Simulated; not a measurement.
# SnI2 (1T monolayer): band edges against the vacuum level

Aim: where the band edges of SnI2 (1T monolayer) lie below the vacuum, level by level.

Calculated with an electronic-structure code; density functionals and G0W0, plane waves, PAW, Coulomb interaction cut off across the vacuum.

### 1. The structure

The cell holds 3 atoms: 1 Sn and 2 I. Its edges and angles: a = 4.575 Å, b = 4.575 Å, c = 30.600 Å, α = 90.0°, β = 90.0°, γ = 120.0°. Vacuum lies along c.

As a file:

```cif
data_structure
_symmetry_space_group_name_H-M 'P 1'
_symmetry_Int_Tables_number 1
_cell_length_a 4.5752
_cell_length_b 4.5752
_cell_length_c 30.6000
_cell_angle_alpha 90.000
_cell_angle_beta 90.000
_cell_angle_gamma 120.000
_cell_volume 554.72
loop_
_atom_site_label
_atom_site_type_symbol
_atom_site_fract_x
_atom_site_fract_y
_atom_site_fract_z
_atom_site_occupancy
Sn1 Sn 0.00000 0.00000 0.50000 1
I2 I 0.33333 0.66667 0.56032 1
I3 I 0.66667 0.33333 0.43968 1
```

The structure was relaxed with PBE. The runs that relaxed it are not among those shown. Spin-orbit coupling is left out unless a step names it. The default PAW set here is soft_2. Its files were made with PBE. The Coulomb interaction is cut off across the vacuum.

### 2. PBE, 6×6×1 mesh

The cheap functional maps the bands first; the places of the edges decide which points the dearer methods must see.

This step: DFT, PBE, plane waves, PAW.

input.yaml

```yaml
crystal:
  lattice:
    - [4.575192308, 0.0, 0.0]
    - [-2.287596154, 3.962232766, 0.0]
    - [0.0, 0.0, 30.6]
  atoms:
    - { symbol: Sn, position: [0.0, 0.0, 0.5] }
    - { symbol: I, position: [0.3333333333, 0.6666666667, 0.5603230293] }
    - { symbol: I, position: [0.6666666667, 0.3333333333, 0.4396769707] }
  periodic: [true, true, false]
kpoints:
  mp_grid: { grid: [6, 6, 1] }
  band_path:
    path:
      - [0, 0, 0]
      - [0.5, 0, 0]
      - [0.3333333333333, 0.3333333333333, 0]
      - [0, 0, 0]
    npoints: 10
hamiltonian:
  xc: pbe
scf:
  occupations: { method: fermi_dirac, width: 0.02 }
  n_extra_bands: 5
output:
  eigenvalues: true
  forces: true
  stress: true
  write_density: true
  write_potential: true
  elf: true
  volumetric_format: npy
```

Command:

```sh
> dft run input.yaml --threads 3 --pin off --max-ram 92160MiB --backend cuda --events-out ev --progress --plain --runs-dir out --devices 1 --max-vram 13GiB
```

Numbers of over 12 decimals in the logs are rounded to 6 here.

The program printed:

```text
scf.n_extra_bands = 5 over 24 filled bands (N_el = 48.0): the run solves 29 bands
GPUs: using 1 of 1 available (devices: 1).
Engine: dft, x86_64-unknown-linux-gnu
Pseudopotentials: kind: paw
Pseudopotential: Sn, paw, valence charge 14, recommended cutoff 420 eV (normal), Sn.paw
Pseudopotential: I, paw, valence charge 17, recommended cutoff 420 eV (normal), I.paw
Functional definition: PBE
  parameter kappa = 0.804
  parameter beta = 0.066725
  exchange = pbe_x(kappa = kappa, mu = beta*pi^2/3)
  correlation = pbe_c(beta = beta)
device memory: the entry about to start is reckoned to put 5.9 GiB on a device that reports 51.1 GiB free (of which the cap on the GPU budget leaves the run 13.0 GiB)
GPU FFT provider: cuFFT
GPU libraries: cuBLAS 13.8.2, cuFFT 12.4.0, cuSOLVER 12.3.4
Crystal: 3 atoms, lattice volume = 554.716 Å³
Basis set: ecut = 420 eV, 10873 PW (Γ), exchange–correlation on 64×64×432 points (8 copies of the dense FFT grid, shifted against one another)
Bands: 29, of which v1, the nominal top of the filled ones, is band 24 counted from 1 (23 counted from 0)
Symmetry: 12 space group operations
Space group: P-3m1 (ITA 164), of the structure as read, at distance tolerance 8.2e-5 Å
k-points: 7 of 36
Non-local potential: Sn, projectors of the file, l = 0: 2, l = 1: 2, l = 2: 2, l = 3: 2
Non-local potential: I, projectors of the file, l = 0: 2, l = 1: 2, l = 2: 2, l = 3: 2
PAW form: soft (Blöchl's): semilocal exchange-correlation on the pseudo side does not see the compensation charge
PAW one-centre angular grid: Sn, 590 points (default); XC on 64 Gauss nodes
PAW one-centre angular grid: I, 590 points (default); XC on 64 Gauss nodes
Initial density: superposition of atomic densities (neutral atoms: chi_scale 0, normalization atom), corrected by the library's trained network
Initial wavefunctions: pseudopotential atomic-orbital guess
GPU buffer pool allocated for 221184 grid points (all kernels)
GPU transforms: local potential and band sums: pruned to the plane-wave sphere, on 30×32×216
Functional: x = pbe(κ = 0.804, μ = 0.219515), c = pbe(β = 0.066725)
SCF iter   1: F=—  HF=-21051.621617 eV  |F-HF|=—  |Δ(HF+E_count)|=         —  Δρ=5.68e-4  dr2=5.98e-3  ethr=1.77e-3  ⟨swp⟩=15.6  Hψ=1382  notcnv=0
preconditioner: auto → Resta (q_TF=auto, 1.814 Å⁻¹)  ε∞=1.6  [insulator: Δε(μ)=2.051 eV  Ē_g=8.710 eV  σ=0.020 eV  W_gap=1.00  n_scr=70 (ndim 8)  ℏωp=6.7 eV  f_vac=0.757  D(μ)=0.00/eV (n_scr^D=0)  ε∞_Penn≈1.6  vacuum switching on, ρ_ref=5.5e-3 e/Å³]
SCF iter   2: F=—  HF=-21051.619159 eV  |F-HF|=—  |Δ(HF+E_count)|=   2.46e-3  Δρ=3.17e-4  dr2=4.71e-4  ethr=1.24e-5  ⟨swp⟩=4.0  Hψ=538  notcnv=0  defer=7
SCF iter   3: F=—  HF=-21051.619482 eV  |F-HF|=—  |Δ(HF+E_count)|=   3.23e-4  Δρ=1.31e-4  dr2=1.09e-4  ethr=9.82e-7  ⟨swp⟩=2.1  Hψ=311  notcnv=0  defer=7
SCF iter   4: F=—  HF=-21051.619678 eV  |F-HF|=—  |Δ(HF+E_count)|=   1.97e-4  Δρ=5.89e-5  dr2=1.95e-5  ethr=2.27e-7  ⟨swp⟩=2.0  Hψ=267  notcnv=0  defer=7
SCF iter   5: F=—  HF=-21051.620102 eV  |F-HF|=—  |Δ(HF+E_count)|=   4.24e-4  Δρ=1.35e-5  dr2=1.15e-6  ethr=4.06e-8  ⟨swp⟩=2.4  Hψ=317  notcnv=0  defer=7
SCF iter   6: F=-21051.620105 eV  HF=-21051.620105 eV  |F-HF|=1.78e-8  |Δ(HF+E_count)|=   2.84e-6  Δρ=3.06e-6  dr2=4.98e-8  ethr=2.08e-10  ⟨swp⟩=21.6  Hψ=2110  notcnv=0
SCF 1 converged in 6 iterations: F = -21051.620105 eV  dr2 = 4.98e-8
[...]
device memory: the entry about to start is reckoned to put 4.0 GiB on a device that reports 51.3 GiB free (of which the cap on the GPU budget leaves the run 13.0 GiB)
NSCF: frozen V_eff on 31 k-points
WARN: The output density's exchange-correlation potential varies sharply where the density is thin. Do not read a vacuum level from v_tot or v_xc, or from such a field of the output density. On a cell that repeats whose density bears no net charge and no dipole along the vacuum's axis use v_es (v_loc + v_h of the components); under efield.dipole_correction with no amplitude use v_es + v_field, which holds any externa [...]
SCF converged after 6 iterations
Free energy (F): -21051.620105 eV
Harris-Foulkes:  -21051.620105 eV  (|F-HF|=1.78e-8)
Internal energy: -21051.620105 eV  (E = F + TS)
E sigma→0 (E₀):  -21051.620105 eV
Fermi energy:    -4.971321 eV
--- Per-component energies (eV) ---
  E_band       = -1453.599717
  E_kinetic    = 560.193157
  E_local      = -71560.082703  (includes V_loc(G=0)·N_el)
  E_nonlocal   = -215.227219
  E_hartree    = 35646.388261
  E_xc         = -638.488407
  E_vxc        = -352.173917  (∫ρ·V_xc dr)
  E_paw        = -13763.143276  (= ΣΔE_a)
  E_vpaw       = -1179.091550  (= ΣTr[D̂ρ^β])
  E_aug_tail   = -0.000015  (compensation charges beyond the density's cutoff)
  E_ewald      = 28918.740098
  E_smearing   = -0.000000  (= −TS)
  E_closure    = 0.000000  (closes the sum)
  Σ components = -21051.620105   (vs F -21051.620105, Δ=0.00e0)
--- Forces (eV/Å), atoms counted from 1 ---
  atom   1  Sn    -0.00000000    -0.00000000     0.00000000
  atom   2  I      0.00000000    -0.00000000    -0.00159847
  atom   3  I     -0.00000000     0.00000000     0.00159847
  max |Σ_I F_I| component: 4.63e-18 eV/Å
--- 2D stress c σ (N/m, compression-positive) ---
        0.014229       0.000000       0.000000
        0.000000       0.014229       0.000000
        0.000000       0.000000       0.000000
  P = ½ c Tr σ = 0.0142 N/m
--- Band table (eV; the first three rows and the last of 7) ---
  k-point 0: bands = [... 20 lower, -7.1557, -6.9796, -6.9796, -6.3963, -3.9579, -3.0904, -3.0904, -0.6013, ... 1 higher]
  k-point 1: bands = [... 20 lower, -7.4840, -7.2937, -6.9292, -6.0363, -3.4745, -2.9086, -2.8474, -0.3445, ... 1 higher]
  k-point 2: bands = [... 20 lower, -7.8857, -7.2264, -7.0178, -6.3370, -3.2228, -2.5091, -2.2480, -0.5202, ... 1 higher]
  k-point 6: bands = [... 20 lower, -8.5322, -7.2836, -7.2836, -6.1171, -2.4821, -2.4821, -1.9947, 0.7854, ... 1 higher]
```

The job ended after 7.3 s (1 × NVIDIA H100 80GB HBM3 (shared by 6 runs) with 3 threads of AMD EPYC 7R13 (Zen 3), shared host; peak memory 1.2 GiB; 8.4 s of CPU time).

Numbers from this step:

```
filled bands                    : 24
gap                             : 2.046 eV
valence top at                  : k = (0.133, 0.133, 0.000)
conduction bottom at            : Γ
least direct gap                : 2.433 eV
cell height                     : 30.60 Å
thickness between outer atoms   : 3.692 Å
ionisation potential (top face) : 6.004 eV
electron affinity (top face)    : 3.958 eV
```

The gap is indirect, with the least direct gap 0.39 eV higher.

The planar mean of the electrostatic potential energy by height above the sheet's middle:

```
height above the sheet's middle (Å)  planar mean of the electrostatic potential energy (eV)
                               -6.0                                                 -2.2e-4
                               -5.5                                                 -9.5e-4
                               -5.0                                                -0.00407
                               -4.5                                                 -0.0177
                               -4.0                                                 -0.0773
                               -3.5                                                  -0.341
                               -3.0                                                   -1.50
                               -2.5                                                   -4.76
                               -2.0                                                   -5.34
                               -1.5                                                   -6.23
                               -1.0                                                   -6.54
                               -0.5                                                   -6.50
                                0.0                                                   -5.01
                                0.5                                                   -6.50
                                1.0                                                   -6.54
                                1.5                                                   -6.23
                                2.0                                                   -5.34
                                2.5                                                   -4.76
                                3.0                                                   -1.50
                                3.5                                                  -0.341
                                4.0                                                 -0.0773
                                4.5                                                 -0.0177
                                5.0                                                -0.00407
                                5.5                                                 -9.5e-4
                                6.0                                                 -2.2e-4
```

### 3. r2SCAN, 6×6×1 mesh

The meta-GGA depends on the orbitals through the kinetic-energy density, which usually opens the gap somewhat.

This step: DFT, r2SCAN, plane waves, PAW.

input.yaml, the sections that differ from step 2:

```yaml
kpoints:
  mp_grid: { grid: [6, 6, 1] }
  band_path:
    path:
      - [0.0, 0.0, 0.0]
      - [0.5, 0.0, 0.0]
      - [0.3333333333, 0.3333333333, 0.0]
      - [0.1333333333, 0.1333333333, 0.0]
      - [0.05, 0.0, 0.0]
    npoints: 1
hamiltonian:
  xc: r2scan
scf:
  occupations: { method: fixed }
  n_extra_bands: 5
# crystal, output: as in step 2
```

The program printed:

```text
[...]
GPUs: using 1 of 1 available (devices: 1).
[...]
GPU FFT provider: cuFFT
GPU libraries: cuBLAS 13.8.2, cuFFT 12.4.0, cuSOLVER 12.3.4
Crystal: 3 atoms, lattice volume = 554.716 Å³
Basis set: ecut = 500 eV, 14145 PW (Γ), exchange–correlation on 144×144×900 points (64 copies of the dense FFT grid, shifted against one another)
Bands: 29, of which v1, the nominal top of the filled ones, is band 24 counted from 1 (23 counted from 0)
Symmetry: 12 space group operations
[...]
k-points: 7 of 36
[...]
GPU buffer pool allocated for 291600 grid points (all kernels)
[...]
SCF iter   1: F=—  HF=-21096.224961 eV  |F-HF|=—  |Δ(HF+E_count)|=         —  Δρ=1.18e-3  dr2=6.55e-3  dr2_τ=1.69e-3  ethr=1.77e-3  ⟨swp⟩=6.1  Hψ=873  notcnv=0  defer=15
[...]
SCF iter   7: F=-21096.231582 eV  HF=-21096.231582 eV  |F-HF|=8.26e-8  |Δ(HF+E_count)|=   1.19e-6  Δρ=1.15e-6  dr2=9.75e-9  dr2_τ=2.17e-10  ethr=2.08e-10  ⟨swp⟩=32.6  Hψ=2315  notcnv=0
SCF 1 converged in 7 iterations: F = -21096.231582 eV  dr2 = 9.75e-9
[...]
NSCF: frozen V_eff on 5 k-points
[...]
SCF converged after 7 iterations
Free energy (F): -21096.231582 eV
[...]
Internal energy: -21096.231582 eV  (E = F + TS)
E sigma→0 (E₀):  -21096.231582 eV
Fermi energy:    -6.241504 eV
[...]
--- Forces (eV/Å), atoms counted from 1 ---
  atom   1  Sn     0.00000000     0.00000000     0.00000000
  atom   2  I     -0.00000000    -0.00000000    -0.08028661
  atom   3  I      0.00000000     0.00000000     0.08028661
  max |Σ_I F_I| component: 1.39e-17 eV/Å
--- 2D stress c σ (N/m, compression-positive) ---
       -0.360995       0.000000       0.000000
        0.000000      -0.360995       0.000000
        0.000000       0.000000       0.000000
  P = ½ c Tr σ = -0.3610 N/m
--- Band table (eV; the first three rows and the last of 7) ---
  k-point 0: bands = [... 20 lower, -7.5094, -7.3261, -7.3261, -6.5794, -3.8513, -3.0844, -3.0844, -0.1628, ... 1 higher]
  k-point 1: bands = [... 20 lower, -7.8403, -7.6423, -7.2759, -6.2415, -3.3899, -2.8400, -2.8331, 0.0687, ... 1 higher]
  k-point 2: bands = [... 20 lower, -8.2494, -7.5750, -7.3649, -6.5457, -3.1252, -2.4769, -2.1640, -0.3284, ... 1 higher]
  k-point 6: bands = [... 20 lower, -8.8988, -7.6337, -7.6337, -6.3246, -2.3882, -2.3882, -1.9254, 1.0992, ... 1 higher]
```

It took 14 s on 1 × NVIDIA H100 80GB HBM3 (shared by 6 runs) with 3 threads; peak memory 1.8 GiB; 13 s of CPU time.

This step gave:

```yaml
gap: 2.360 eV
valence_top_at: k = (0.133, 0.133, 0.000)
conduction_bottom_at: Γ
least_direct_gap: 2.728 eV
cell_height: 30.6 Å
thickness_between_outer_atoms: 3.692 Å
ionisation_potential_top_face: 6.211 eV
electron_affinity_top_face: 3.851 eV
```

The gap stands +0.31 eV against PBE.

### 4. HSE06, 6×6×1 mesh

HSE06 mixes in a quarter of exact exchange at short range. Exchange couples all pairs of k points, which makes a full band path dear, so levels are read on the mesh and at chosen points.

This step: DFT, HSE06, plane waves, PAW.

Changes to input.yaml since step 3:

```diff
@@ -21,3 +21,3 @@
 hamiltonian:
-  xc: r2scan
+  xc: hse06
 scf:
@@ -25,9 +25,4 @@
   n_extra_bands: 5
+  convergence: { dr2_threshold: 1.0e-10 }
 output:
   eigenvalues: true
-  forces: true
-  stress: true
-  write_density: true
-  write_potential: true
-  elf: true
-  volumetric_format: npy
```

The program printed:

```text
[...]
GPUs: using 1 of 1 available (devices: 1).
[...]
davidson cushion auto → on  (no smearing: the cushion is to keep the highest requested band from converging to the state above it; pin scf.eigensolver.cushion to override)
[...]
GPU FFT provider: cuFFT
GPU libraries: cuBLAS 13.8.2, cuFFT 12.4.0, cuSOLVER 12.3.4
Crystal: 3 atoms, lattice volume = 554.716 Å³
Basis set: ecut = 420 eV, 10873 PW (Γ)
[...]
k-point 0: bands = [... 20 lower, -7.8689, -7.6942, -7.6942, -6.8873, -3.8011, -2.9252, -2.9252, -0.4654, ... 1 higher]
  k-point 1: bands = [... 20 lower, -8.2228, -8.0155, -7.6370, -6.5348, -3.3059, -2.7190, -2.6647, -0.2062, ... 1 higher]
  k-point 2: bands = [... 20 lower, -8.6572, -7.9479, -7.7322, -6.8556, -3.0426, -2.3013, -2.0147, -0.3206, ... 1 higher]
  k-point 6: bands = [... 20 lower, -9.3502, -8.0129, -8.0129, -6.6277, -2.2606, -2.2606, -1.7346, 1.0412, ... 1 higher]
  the weakly bound empty levels are not read free of the cell's end (exact_exchange)
[key lines of the parts left out:]
Free energy (F): -21064.994081 eV
Fermi energy:    -6.534816 eV
```

Elapsed: 37 s, on 1 × NVIDIA H100 80GB HBM3 (shared by 6 runs) with 3 threads; peak memory 1.9 GiB; 47 s of CPU time.

This step gave:

* gap: 2.703 eV
* valence top at: k = (0.133, 0.133, 0.000)
* conduction bottom at: Γ
* least direct gap: 3.086 eV
* ionisation potential (top face): 6.504 eV
* electron affinity (top face): 3.801 eV

The gap stands +0.66 eV against PBE.

### 5. PBE0, 6×6×1 mesh

PBE0 keeps its quarter of exact exchange at all distances, which suits crystals with ε∞ near 4 best.

This step: DFT, PBE0, plane waves, PAW.

Changes to input.yaml since step 4:

```diff
@@ -21,3 +21,3 @@
 hamiltonian:
-  xc: hse06
+  xc: pbe0
 scf:
@@ -25,3 +25,2 @@
   n_extra_bands: 5
-  convergence: { dr2_threshold: 1.0e-10 }
 output:
```

The program printed:

```text
[...]
GPUs: using 1 of 1 available (devices: 1).
[...]
GPU FFT provider: cuFFT
GPU libraries: cuBLAS 13.8.2, cuFFT 12.4.0, cuSOLVER 12.3.4
Crystal: 3 atoms, lattice volume = 554.716 Å³
Basis set: ecut = 420 eV, 10873 PW (Γ)
Bands: 29, of which v1, the nominal top of the filled ones, is band 24 counted from 1 (23 counted from 0)
Symmetry: 12 space group operations
[...]
k-points: 7 of 36
[...]
k-point 0: bands = [... 20 lower, -8.2462, -8.0512, -8.0512, -7.2352, -3.4928, -2.6005, -2.6005, -0.2360, ... 1 higher]
  k-point 1: bands = [... 20 lower, -8.6047, -8.3941, -7.9973, -6.8769, -2.9881, -2.3879, -2.3340, 0.0282, ... 1 higher]
  k-point 2: bands = [... 20 lower, -9.0504, -8.3224, -8.0946, -7.2139, -2.7176, -1.9614, -1.6689, 0.0119, ... 1 higher]
  k-point 6: bands = [... 20 lower, -9.7604, -8.3869, -8.3869, -6.9810, -1.9181, -1.9181, -1.3833, 1.3884, ... 1 higher]
  the weakly bound empty levels are not read free of the cell's end (exact_exchange)
[key lines of the parts left out:]
Free energy (F): -21062.452686 eV
Fermi energy:    -6.876888 eV
```

The job ended after 33 s (1 × NVIDIA H100 80GB HBM3 (shared by 6 runs) with 3 threads; peak memory 1.9 GiB).

Numbers from this step:

```
gap                             : 3.354 eV
valence top at                  : k = (0.133, 0.133, 0.000)
conduction bottom at            : Γ
least direct gap                : 3.742 eV
ionisation potential (top face) : 6.847 eV
electron affinity (top face)    : 3.493 eV
```

The gap stands +1.31 eV against PBE.

### 6. G0W0@PBE, 262 bands, 6×6×1 mesh

Now the one-shot GW correction: screening in the RPA, then the self-energy of the levels asked for.

This step: G0W0 on PBE, plane waves, PAW.

input.yaml

```yaml
crystal:
  lattice:
    - [4.575192308, 0.0, 0.0]
    - [-2.287596154, 3.962232766, 0.0]
    - [0.0, 0.0, 30.6]
  atoms:
    - { symbol: Sn, position: [0.0, 0.0, 0.5] }
    - { symbol: I, position: [0.3333333333, 0.6666666667, 0.5603230293] }
    - { symbol: I, position: [0.6666666667, 0.3333333333, 0.4396769707] }
  periodic: [true, true, false]
kpoints:
  mp_grid: { grid: [6, 6, 1] }
hamiltonian:
  xc: pbe
scf:
  occupations: { method: fixed }
gw:
  n_empty_bands: 238
  ecut_chi: 33.0
  qp_bands: [v2, c2]
  qp_kpoints: band_edges
  screening: { model: contour_deformation }
```

The program printed:

```text
GPUs: using 1 of 1 available (devices: 1).
[...]
GPU FFT provider: cuFFT
GPU libraries: cuBLAS 13.8.2, cuFFT 12.4.0, cuSOLVER 12.3.4
Crystal: 3 atoms, lattice volume = 554.716 Å³
Basis set: ecut = 420 eV, 10873 PW (Γ)
Bands: 29, of which v1, the nominal top of the filled ones, is band 24 counted from 1 (23 counted from 0)
Symmetry: 12 space group operations
[...]
k-points: 7 of 36
[...]
1    26     -2.9083    -8.2472    -2.8934   -12.0601  0.7662    -1.9659    -1.9888  root
[...]
6    23     -7.2834   -16.7294     2.3731   -13.7692  0.7260    -7.8828    -7.8704  root
     6    24     -6.1168   -16.4595     1.5528   -14.5252  0.7528    -6.5020    -6.4983  root
     6    25     -2.4819    -8.3505    -2.9610   -12.2721  0.7623    -1.4942    -1.5213  root
     6    26     -2.4819    -8.3505    -2.9610   -12.2721  0.7623    -1.4942    -1.5213  root
[key lines of the parts left out:]
SCF converged after 7 iterations
Free energy (F): -21051.620100 eV
Fermi energy:    -6.032499 eV
```

Elapsed: 28 s, on 1 × NVIDIA H100 80GB HBM3 (shared by 6 runs) with 3 threads; peak memory 1.6 GiB; 40 s of CPU time.

Numbers from this step:

```
bands summed                                 : 262
plane waves in the screening matrix          : 245
G0W0 gap on the mesh                         : 3.179 eV
k of the valence top                         : 0, 0.1667, 0
k of the conduction bottom                   : 0, 0, 0
starting gap on the mesh                     : 2.075 eV
least direct G0W0 gap on the computed points : 3.612 eV
```

The gap on the mesh goes from 2.07 eV to 3.18 eV, a correction of +1.10 eV. Between the two edge states, bare exchange in place of the xc potential would open the gap by 5.42 eV, and correlation takes back 4.32 eV. The start differs from the 2.05 eV found before because this mesh misses an edge.

[end of part 1 of 2]

[Paths, hosts, dates, memory and timing lines, banners, echoed tables and standing remarks are left out of the program output.]

[Logs are printed without paths, hosts, clocks, repeated set-up lines and the standing remarks that a program may print on its own settings, such as how far it seeks lower states.]

[Runs of the session that timed out or met a known fault of the program may be left out.]

[Cells called generated may have been cut or substituted from an entry of the Crystallography Open Database or the Materials Project.]

[Hosts, paths, dates, database ids (printed as entryN), source tags and the programs' standing remarks are cut or masked in the printed files.]
